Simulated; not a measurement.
# 1T-SrI2 monolayer in a perpendicular field

Wanted: the out-of-plane response of the 1T-SrI2 monolayer. A positive field points along +c.

Program: an electronic-structure code. Level of theory: plane-wave DFT, PBE-D3(BJ), built-in PAW. Results are calculated unless marked as measured.

### Step 1. The structure

The cell holds 3 atoms: 2 I and 1 Sr. Cell: a = 4.522 Å, b = 4.522 Å, c = 38.812 Å, α = 90.0°, β = 90.0°, γ = 120.0°. Vacuum lies along c.

As a file:

```cif
data_structure
_symmetry_space_group_name_H-M 'P 1'
_symmetry_Int_Tables_number 1
_cell_length_a 4.5224
_cell_length_b 4.5224
_cell_length_c 38.8124
_cell_angle_alpha 90.000
_cell_angle_beta 90.000
_cell_angle_gamma 120.000
_cell_volume 687.44
loop_
_atom_site_label
_atom_site_type_symbol
_atom_site_fract_x
_atom_site_fract_y
_atom_site_fract_z
_atom_site_occupancy
I1 I 0.66667 0.33333 0.44960 1
Sr2 Sr 0.00000 0.00000 0.50000 1
I3 I 0.33333 0.66667 0.55040 1
```

### Step 2. Relaxing the slab

The starting cell is a guess, so the in-plane lattice and the atoms are relaxed first, with the slab cut off from its images along the normal.

input.yaml reads:

```yaml
crystal:
  lattice:
    - [4.522365, 0.0, 0.0]
    - [-2.2611825, 3.9164829752, 0.0]
    - [0.0, 0.0, 38.8123622131]
  atoms:
    - { symbol: I, position: [0.6666666667, 0.3333333333, 0.4495990196] }
    - { symbol: Sr, position: [0.0, 0.0, 0.5] }
    - { symbol: I, position: [0.3333333333, 0.6666666667, 0.5504009804] }
  periodic: [true, true, false]
kpoints:
  mp_grid: { grid: [12, 12, 1] }
hamiltonian:
  xc: pbe
  dispersion: d3bj
scf:
  occupations: { method: fermi_dirac, width: 0.05 }
  convergence: { dr2_threshold: 1.0e-09 }
relax:
  f_tol: 0.004
  max_steps: 90
  cell: {}
output:
  write_potential: true
  write_density: true
  volumetric_format: npy
```

Launch:

```
$ dft run input.yaml --threads 2 --pin off --max-ram 3072MiB --backend cpu --events-out ev --progress --plain --runs-dir out
```

Numbers of over 12 decimals in the logs are rounded to 6 here.

What it wrote:

```text
Warning: relax.cell: scf.convergence.dr2_threshold = 1e-9 eV is looser than the 1.54995647362e-10 eV advised for a relaxation that steers and ends on the stress (1e-10 eV for each atom of the cell: 3, times the square of relax.cell.stress_2d_tol = 0.05 N/m over 13.9 Å (the atoms' height at the walk's start and 5 Å past either face), 3.594e-2 GPa, over a crystal's default 0.05). What an SCF threshold leaves in a stress goes as its square root, and in the free energy as the threshold itself, and one threshold admits the most on a small cell: [figures from the program's tests cut] Set scf.convergence.dr2_threshold to 1.54995647362e-10 eV or tighter. [rest of the remark cut]
Engine: dft, aarch64-unknown-linux-gnu
Pseudopotentials: kind: paw
Pseudopotential: I, paw, valence charge 17, recommended cutoff 420 eV (normal), I.paw
Pseudopotential: Sr, paw, valence charge 10, recommended cutoff 420 eV (normal), Sr.paw
Functional definition: PBE
  parameter kappa = 0.804
  parameter beta = 0.066725
  exchange = pbe_x(kappa = kappa, mu = beta*pi^2/3)
  correlation = pbe_c(beta = beta)
Crystal: 3 atoms, lattice volume = 687.435 Å³
Basis set: ecut = 420 eV, 13443 PW (Γ), exchange–correlation on 64×64×540 points (8 copies of the dense FFT grid, shifted against one another)
Bands: 27, of which v1, the nominal top of the filled ones, is band 22 counted from 1 (21 counted from 0)
Symmetry: 12 space group operations
Space group: P-3m1 (ITA 164), of the structure as read, at distance tolerance 8.8e-5 Å
k-points: 19 of 144
Non-local potential: I, projectors of the file, l = 0: 2, l = 1: 2, l = 2: 2, l = 3: 2
Non-local potential: Sr, projectors of the file, l = 0: 3, l = 1: 2, l = 2: 2
PAW form: soft (Blöchl's): semilocal exchange-correlation on the pseudo side does not see the compensation charge
PAW one-centre angular grid: I, 590 points (default); XC on 64 Gauss nodes
PAW one-centre angular grid: Sr, 110 points (default); XC on 64 Gauss nodes
Initial density: superposition of atomic densities (neutral atoms: chi_scale 0, normalization atom), corrected by the library's trained network
Initial wavefunctions: pseudopotential atomic-orbital guess
Functional: x = pbe(κ = 0.804, μ = 0.219515), c = pbe(β = 0.066725)
SCF iter   1: F=—  HF=-18575.715380 eV  |F-HF|=—  |Δ(HF+E_count)|=         —  Δρ=2.80e-4  dr2=1.49e-3  ethr=1.77e-3  ⟨swp⟩=22.5  Hψ=4985  notcnv=0  defer=2
preconditioner: auto → Resta (q_TF=auto, 1.726 Å⁻¹)  ε∞=1.4  [insulator: Δε(μ)=3.802 eV  Ē_g=9.052 eV  σ=0.050 eV  W_gap=1.00  n_scr=62 (ndim 8)  ℏωp=5.7 eV  f_vac=0.797  D(μ)=0.00/eV (n_scr^D=0)  ε∞_Penn≈1.4  vacuum switching on, ρ_ref=5.9e-3 e/Å³]
SCF iter   2: F=—  HF=-18575.718186 eV  |F-HF|=—  |Δ(HF+E_count)|=   2.81e-3  Δρ=1.79e-4  dr2=6.90e-4  ethr=3.39e-6  ⟨swp⟩=4.4  Hψ=1642  notcnv=0  defer=18
SCF iter   3: F=—  HF=-18575.718368 eV  |F-HF|=—  |Δ(HF+E_count)|=   1.81e-4  Δρ=8.19e-5  dr2=7.37e-5  ethr=1.57e-6  ⟨swp⟩=2.4  Hψ=688  notcnv=0  defer=19
SCF iter   4: F=—  HF=-18575.718550 eV  |F-HF|=—  |Δ(HF+E_count)|=   1.82e-4  Δρ=3.14e-5  dr2=1.07e-5  ethr=1.67e-7  ⟨swp⟩=2.7  Hψ=756  notcnv=0  defer=19
SCF iter   5: F=—  HF=-18575.718561 eV  |F-HF|=—  |Δ(HF+E_count)|=   1.17e-5  Δρ=9.30e-6  dr2=1.10e-6  ethr=2.44e-8  ⟨swp⟩=3.2  Hψ=1000  notcnv=0  defer=19
SCF iter   6: F=—  HF=-18575.718645 eV  |F-HF|=—  |Δ(HF+E_count)|=   8.41e-5  Δρ=2.39e-6  dr2=3.80e-8  ethr=2.51e-9  ⟨swp⟩=2.6  Hψ=721  notcnv=0  defer=19
SCF iter   7: F=-18575.718646 eV  HF=-18575.718646 eV  |F-HF|=1.13e-9  |Δ(HF+E_count)|=   1.15e-7  Δρ=2.93e-7  dr2=8.36e-10  ethr=2.27e-12  ⟨swp⟩=12.1  Hψ=4900  notcnv=0
SCF 1 converged in 7 iterations: F = -18575.718646 eV  dr2 = 8.36e-10
  greatest PAW one-centre occupation: 0.999 electrons in one spin orbital (limit 2), on the I atom at site 2 (counted from 0), in its partial waves of l = 2
relax step   1: F+E_penalty+E_count = -18575.71864561 eV  Δ(F+E_penalty+E_count) = +0.000e0 eV  max|allowed force component| = 8.777e-2 eV/Å  Δτ_max = 0.0000 Å  P = +0.719 N/m  Ω = 687.435 Å³  fix = [c, alpha, beta]  reactions: c +0.000 N/m  (7 SCF iters, accepted)
Crystal: 3 atoms, lattice volume = 703.134 Å³
Basis set: ecut = 420 eV, 13815 PW (Γ), exchange–correlation on 64×64×540 points (8 copies of the dense FFT grid, shifted against one another)
Initial density: handed on by an earlier stage of this run
Initial wavefunctions: those handed on with the density
iter 1 solved again at ethr=1.14e-5 eV; its pass at ethr=3.10e-3 eV (dr2=5.03e-3 eV) is discarded
SCF iter   1: F=—  HF=-18575.740451 eV  |F-HF|=—  |Δ(HF+E_count)|=         —  Δρ=6.91e-4  dr2=4.32e-3  ethr=1.14e-5  ⟨swp⟩=3.8  Hψ=4272  notcnv=0
preconditioner: auto → Resta (q_TF=auto, 1.719 Å⁻¹)  ε∞=1.4  [insulator: Δε(μ)=3.922 eV  Ē_g=9.057 eV  σ=0.050 eV  W_gap=1.00  n_scr=74 (ndim 8)  ℏωp=5.6 eV  f_vac=0.800  D(μ)=0.00/eV (n_scr^D=0)  ε∞_Penn≈1.4  vacuum switching on, ρ_ref=5.9e-3 e/Å³]
SCF iter   2: F=—  HF=-18575.739822 eV  |F-HF|=—  |Δ(HF+E_count)|=   6.28e-4  Δρ=3.22e-4  dr2=7.42e-4  ethr=9.81e-6  ⟨swp⟩=2.3  Hψ=691  notcnv=0
SCF iter   3: F=—  HF=-18575.739771 eV  |F-HF|=—  |Δ(HF+E_count)|=   5.14e-5  Δρ=1.66e-4  dr2=1.79e-4  ethr=1.69e-6  ⟨swp⟩=2.9  Hψ=747  notcnv=0
SCF iter   4: F=—  HF=-18575.739780 eV  |F-HF|=—  |Δ(HF+E_count)|=   9.22e-6  Δρ=2.45e-5  dr2=3.21e-6  ethr=4.07e-7  ⟨swp⟩=2.6  Hψ=744  notcnv=0
SCF iter   5: F=—  HF=-18575.739855 eV  |F-HF|=—  |Δ(HF+E_count)|=   7.52e-5  Δρ=9.00e-6  dr2=4.18e-7  ethr=7.30e-9  ⟨swp⟩=2.8  Hψ=1056  notcnv=0
SCF iter   6: F=—  HF=-18575.739855 eV  |F-HF|=—  |Δ(HF+E_count)|=   4.01e-8  Δρ=2.41e-6  dr2=1.65e-8  ethr=9.50e-10  ⟨swp⟩=2.5  Hψ=955  notcnv=0
SCF iter   7: F=—  HF=-18575.739855 eV  |F-HF|=—  |Δ(HF+E_count)|=   1.36e-8  Δρ=4.30e-7  dr2=1.06e-9  ethr=3.74e-11  ⟨swp⟩=2.7  Hψ=963  notcnv=0
SCF iter   8: F=-18575.739855 eV  HF=-18575.739855 eV  |F-HF|=1.09e-11  |Δ(HF+E_count)|=  6.15e-10  Δρ=1.37e-7  dr2=1.25e-10  ethr=2.27e-12  ⟨swp⟩=12.0  Hψ=3588  notcnv=0
SCF 2 converged in 8 iterations: F = -18575.739855 eV  dr2 = 1.25e-10
relax step   2: F+E_penalty+E_count = -18575.73985525 eV  Δ(F+E_penalty+E_count) = -2.121e-2 eV  max|allowed force component| = 1.987e-2 eV/Å  Δτ_max = 0.0571 Å  P = +0.678 N/m  Ω = 703.134 Å³  energy of the carried Pulay correction = -1.899e-4 eV  fix = [c, alpha, beta]  reactions: c +0.000 N/m  (8 SCF iters, accepted)
Crystal: 3 atoms, lattice volume = 730.327 Å³
Basis set: ecut = 420 eV, 14319 PW (Γ), exchange–correlation on 64×64×540 points (8 copies of the dense FFT grid, shifted against one another)
iter 1 solved again at ethr=8.33e-6 eV; its pass at ethr=3.10e-3 eV (dr2=3.66e-3 eV) is discarded
SCF iter   1: F=—  HF=-18575.757025 eV  |F-HF|=—  |Δ(HF+E_count)|=         —  Δρ=6.95e-4  dr2=3.09e-3  ethr=8.33e-6  ⟨swp⟩=4.8  Hψ=4788  notcnv=0
preconditioner: auto → Resta (q_TF=auto, 1.708 Å⁻¹)  ε∞=1.4  [insulator: Δε(μ)=4.128 eV  Ē_g=9.053 eV  σ=0.050 eV  W_gap=1.00  n_scr=74 (ndim 8)  ℏωp=5.5 eV  f_vac=0.803  D(μ)=0.00/eV (n_scr^D=0)  ε∞_Penn≈1.4  vacuum switching on, ρ_ref=5.9e-3 e/Å³]
SCF iter   2: F=—  HF=-18575.756821 eV  |F-HF|=—  |Δ(HF+E_count)|=   2.04e-4  Δρ=3.45e-4  dr2=7.02e-4  ethr=7.03e-6  ⟨swp⟩=1.9  Hψ=589  notcnv=0
SCF iter   3: F=—  HF=-18575.756951 eV  |F-HF|=—  |Δ(HF+E_count)|=   1.30e-4  Δρ=1.04e-4  dr2=2.47e-4  ethr=1.60e-6  ⟨swp⟩=3.9  Hψ=1004  notcnv=0
SCF iter   4: F=—  HF=-18575.756900 eV  |F-HF|=—  |Δ(HF+E_count)|=   5.14e-5  Δρ=2.58e-5  dr2=4.03e-6  ethr=5.62e-7  ⟨swp⟩=3.2  Hψ=1002  notcnv=0
SCF iter   5: F=—  HF=-18575.756983 eV  |F-HF|=—  |Δ(HF+E_count)|=   8.29e-5  Δρ=5.10e-6  dr2=1.42e-7  ethr=9.16e-9  ⟨swp⟩=3.0  Hψ=795  notcnv=0
SCF iter   6: F=—  HF=-18575.756983 eV  |F-HF|=—  |Δ(HF+E_count)|=   1.54e-7  Δρ=1.63e-6  dr2=8.93e-9  ethr=3.23e-10  ⟨swp⟩=3.6  Hψ=1208  notcnv=0
SCF iter   7: F=-18575.756983 eV  HF=-18575.756983 eV  |F-HF|=8.29e-10  |Δ(HF+E_count)|=   2.29e-8  Δρ=2.67e-7  dr2=3.90e-10  ethr=2.27e-12  ⟨swp⟩=12.8  Hψ=3787  notcnv=0
SCF 3 converged in 7 iterations: F = -18575.756983 eV  dr2 = 3.90e-10
relax step   3: F+E_penalty+E_count = -18575.75698285 eV  Δ(F+E_penalty+E_count) = -1.713e-2 eV  max|allowed force component| = 7.354e-2 eV/Å  Δτ_max = 0.0627 Å  P = +0.401 N/m  Ω = 730.327 Å³  energy of the carried Pulay correction = -5.090e-4 eV  fix = [c, alpha, beta]  reactions: c +0.000 N/m  (7 SCF iters, accepted)
[...]
relax step   4: F+E_penalty+E_count = -18575.76196416 eV  Δ(F+E_penalty+E_count) = -4.981e-3 eV  max|allowed force component| = 1.968e-2 eV/Å  Δτ_max = 0.0034 Å  P = +0.008 N/m  Ω = 745.732 Å³  energy of the carried Pulay correction = -6.845e-4 eV  fix = [c, alpha, beta]  reactions: c +0.000 N/m  (7 SCF iters, accepted)
[...]
relax step   5: F+E_penalty+E_count = -18575.76220765 eV  Δ(F+E_penalty+E_count) = -2.435e-4 eV  max|allowed force component| = 9.134e-5 eV/Å  Δτ_max = 0.0113 Å  P = +0.015 N/m  Ω = 748.623 Å³  energy of the carried Pulay correction = -7.170e-4 eV  fix = [c, alpha, beta]  reactions: c +0.000 N/m  (6 SCF iters, accepted)
Initial wavefunctions: pseudopotential atomic-orbital guess (no wavefunctions were taken with the density)
iter 1 solved again at ethr=5.77e-6 eV; its pass at ethr=3.10e-3 eV (dr2=2.54e-3 eV) is discarded
SCF iter   1: F=—  HF=-18575.717032 eV  |F-HF|=—  |Δ(HF+E_count)|=         —  Δρ=4.09e-4  dr2=5.18e-5  ethr=5.77e-6  ⟨swp⟩=4.6  Hψ=6430  notcnv=0
preconditioner: auto → Resta (q_TF=auto, 1.701 Å⁻¹)  ε∞=1.4  [insulator: Δε(μ)=4.210 eV  Ē_g=8.989 eV  σ=0.050 eV  W_gap=1.00  n_scr=74 (ndim 8)  ℏωp=5.4 eV  f_vac=0.803  D(μ)=0.00/eV (n_scr^D=0)  ε∞_Penn≈1.4  vacuum switching on, ρ_ref=5.9e-3 e/Å³]
SCF iter   2: F=—  HF=-18575.747284 eV  |F-HF|=—  |Δ(HF+E_count)|=   3.03e-2  Δρ=2.05e-4  dr2=1.92e-5  ethr=1.18e-7  ⟨swp⟩=3.2  Hψ=1021  notcnv=0  defer=1
SCF iter   3: F=—  HF=-18575.757303 eV  |F-HF|=—  |Δ(HF+E_count)|=   1.00e-2  Δρ=1.10e-4  dr2=3.52e-6  ethr=4.35e-8  ⟨swp⟩=3.2  Hψ=863  notcnv=0  defer=1
SCF iter   4: F=—  HF=-18575.761984 eV  |F-HF|=—  |Δ(HF+E_count)|=   4.68e-3  Δρ=3.66e-5  dr2=7.80e-7  ethr=7.99e-9  ⟨swp⟩=3.2  Hψ=848  notcnv=0  defer=1
SCF iter   5: F=—  HF=-18575.762818 eV  |F-HF|=—  |Δ(HF+E_count)|=   8.34e-4  Δρ=1.52e-6  dr2=1.02e-8  ethr=1.77e-9  ⟨swp⟩=3.4  Hψ=835  notcnv=0  defer=1
SCF iter   6: F=-18575.762822 eV  HF=-18575.762822 eV  |F-HF|=8.48e-8  |Δ(HF+E_count)|=   4.03e-6  Δρ=2.90e-7  dr2=7.95e-10  ethr=2.27e-12  ⟨swp⟩=18.5  Hψ=5144  notcnv=0
SCF 6 converged in 6 iterations: F = -18575.762822 eV  dr2 = 7.95e-10
relax step   6: F+E_penalty+E_count = -18575.76282207 eV  Δ(F+E_penalty+E_count) = -6.144e-4 eV  max|allowed force component| = 1.300e-4 eV/Å  Δτ_max = 0.0000 Å  P = +0.013 N/m  Ω = 748.623 Å³  fix = [c, alpha, beta]  reactions: c +0.000 N/m  stress off target by 1.30e-2 N/m on what of the cell is left free  SCF on the basis re-selected at this cell (its energy is not comparable with the rows above)  (6 SCF iters)
basis re-selected at this cell: Δ(F+E_penalty+E_count) = -6.144e-4 eV, ΔP = -0.002 N/m vs the last step (what re-selecting the basis moved, of the pressure what is left beyond the Pulay correction that the steps carried, after the strain that the cell walked since its last selection, with what the two solves' SCF thresholds leave and, on support functions, any second-order correction that the steps lacked; it is no m [...]
WARN: The output density's exchange-correlation potential varies sharply where the density is thin. Do not read a vacuum level from v_tot or v_xc, or from such a field of the output density. On a cell that repeats whose density bears no net charge and no dipole along the vacuum's axis use v_es (v_loc + v_h of the components); under efield.dipole_correction with no amplitude use v_es + v_field, which holds any externa [...]
SCF converged after 6 iterations
Free energy (F): -18575.762822 eV
Harris-Foulkes:  -18575.762822 eV  (|F-HF|=8.48e-8)
Internal energy: -18575.762822 eV  (E = F + TS)
E sigma→0 (E₀):  -18575.762822 eV
Fermi energy:    -4.734663 eV
--- Per-component energies (eV) ---
  E_band       = -1373.607837
  E_kinetic    = 622.057111
  E_local      = -75501.200100  (includes V_loc(G=0)·N_el)
  E_nonlocal   = 21.457573
  E_hartree    = 37389.660598
  E_xc         = -429.321844
  E_vxc        = -418.990472  (∫ρ·V_xc dr)
  E_paw        = -12328.567809  (= ΣΔE_a)
  E_vpaw       = -876.255240  (= ΣTr[D̂ρ^β])
  E_aug_tail   = -0.000030  (compensation charges beyond the density's cutoff)
  E_ewald      = 31650.707921
  E_disp       = -0.556242  (pairwise vdW)
  E_smearing   = -0.000000  (= −TS)
  E_closure    = -0.000000  (closes the sum)
  Σ components = -18575.762822   (vs F -18575.762822, Δ=0.00e0)
--- Forces (eV/Å), atoms counted from 1 ---
  atom   1  I      0.00000000     0.00000000     0.00012996
  atom   2  Sr    -0.00000000    -0.00000000     0.00000000
  atom   3  I      0.00000000    -0.00000000    -0.00012996
  max |Σ_I F_I| component: 2.71e-20 eV/Å
--- 2D stress c σ (N/m, compression-positive) ---
        0.013003       0.000000       0.000000
        0.000000       0.013003      -0.000000
        0.000000      -0.000000       0.000000
  P = ½ c Tr σ = 0.0130 N/m
--- Band table (eV; the first three rows and the last of 19) ---
  k-point 0: bands = [... 18 lower, -7.4755, -7.0764, -6.8488, -6.8488, -2.2386, -1.6939 (-1.6939°), -1.6939 (-1.6939°), -1.4402, ... 1 higher]
  k-point 1: bands = [... 18 lower, -7.4741, -7.0168, -6.9808, -6.8829, -2.0697, -1.7810 (-1.7810°), -1.6104 (-1.6104°), -1.4259, ... 1 higher]
  k-point 2: bands = [... 18 lower, -7.4707, -7.2875, -6.9720, -6.9611, -2.0807, -1.5106 (-1.5106°), -1.3810 (-1.3810°), -1.3430, ... 1 higher]
  k-point 18: bands = [... 18 lower, -8.0322, -7.5246, -7.4079, -7.4079, -1.3806, -1.2879, -1.2879, 0.0466, ... 1 higher]
  ° read free of the cell's end (the report's vacuum.weakly_bound_levels)
--- Relaxed structure (5 steps of the walk, 5 accepted, 1 SCFs on fresh bases) ---
  F+E_penalty+E_count = -18575.76282207 eV   max|allowed force component| = 1.300e-4 eV/Å   (the final SCF, on the basis selected at the relaxed cell)
  cell:  # Å, volume = 748.6227 Å³
    - [4.719339, 0, 0]
    - [-2.359669, 4.087067, 0]
    - [0, 0, 38.8123622131]
  atoms:
    - { symbol: I, position: [0.666667, 0.333333, 0.452889] }
    - { symbol: Sr, position: [0, 0, 0.5] }
    - { symbol: I, position: [0.333333, 0.666667, 0.547111] }
```

Wall time 53 s (2 threads of Arm Neoverse V2, shared host); peak memory 0.94 GiB; 1.7 min of CPU time.

Relaxation path:

| step | energy less that of the first step (eV) | largest force component (eV/Å) | volume (Å³) |
| --- | --- | --- | --- |
| 1 | 0.0000 | 0.0878 | 687.44 |
| 2 | -0.0212 | 0.0199 | 703.13 |
| 3 | -0.0383 | 0.0735 | 730.33 |
| 4 | -0.0433 | 0.0197 | 745.73 |
| 5 | -0.0436 | 0.0001 | 748.62 |
| 6* | -0.0442 | 0.0001 | 748.62 |

Relaxation steps marked * repeat the geometry before them on a plane-wave basis chosen anew for their cell, so energy and pressure can jump there.

The run keeps the 12 symmetry operations that it works with, so distortions that break them were not tested.

| cell as run | before | after | change |
| --- | --- | --- | --- |
| a (Å) | 4.522 | 4.719 | +4.4 % |
| b (Å) | 4.522 | 4.719 | +4.4 % |

The atoms that moved most (Å, along periodic axes as changes of fractional coordinates times the final cell, across vacuum about the mean position):

| atom | dx | dy | dz | length |
| --- | --- | --- | --- | --- |
| I1 | 0.000 | 0.000 | 0.128 | 0.128 |
| I3 | 0.000 | 0.000 | -0.128 | 0.128 |

The relaxed structure:

```xyz
3
Lattice="4.7193 0.0000 0.0000 -2.3597 4.0871 0.0000 0.0000 0.0000 38.8124" Properties=species:S:1:pos:R:3
I     2.3597    1.3624   17.5777
Sr    0.0000    0.0000   19.4062
I     0.0000    2.7247   21.2347
```

This step gave:

```
gap on the k-mesh : 4.208 eV
```

The lattice constant a goes from 4.522 to 4.719 Å.

[end of part 1 of 2]

[Logs are printed without paths, hosts, clocks, repeated set-up lines and the standing remarks that a program may print on its own settings, such as how far it seeks lower states.]

[Hosts, paths, dates, database ids (printed as entryN), source tags and the programs' standing remarks are cut or masked in the printed files.]

[Maps of the electrostatic potential energy from the program leave out the sawtooth potential of an applied field or a dipole correction, so their vacuum need not be flat; planar profiles and work functions include it.]
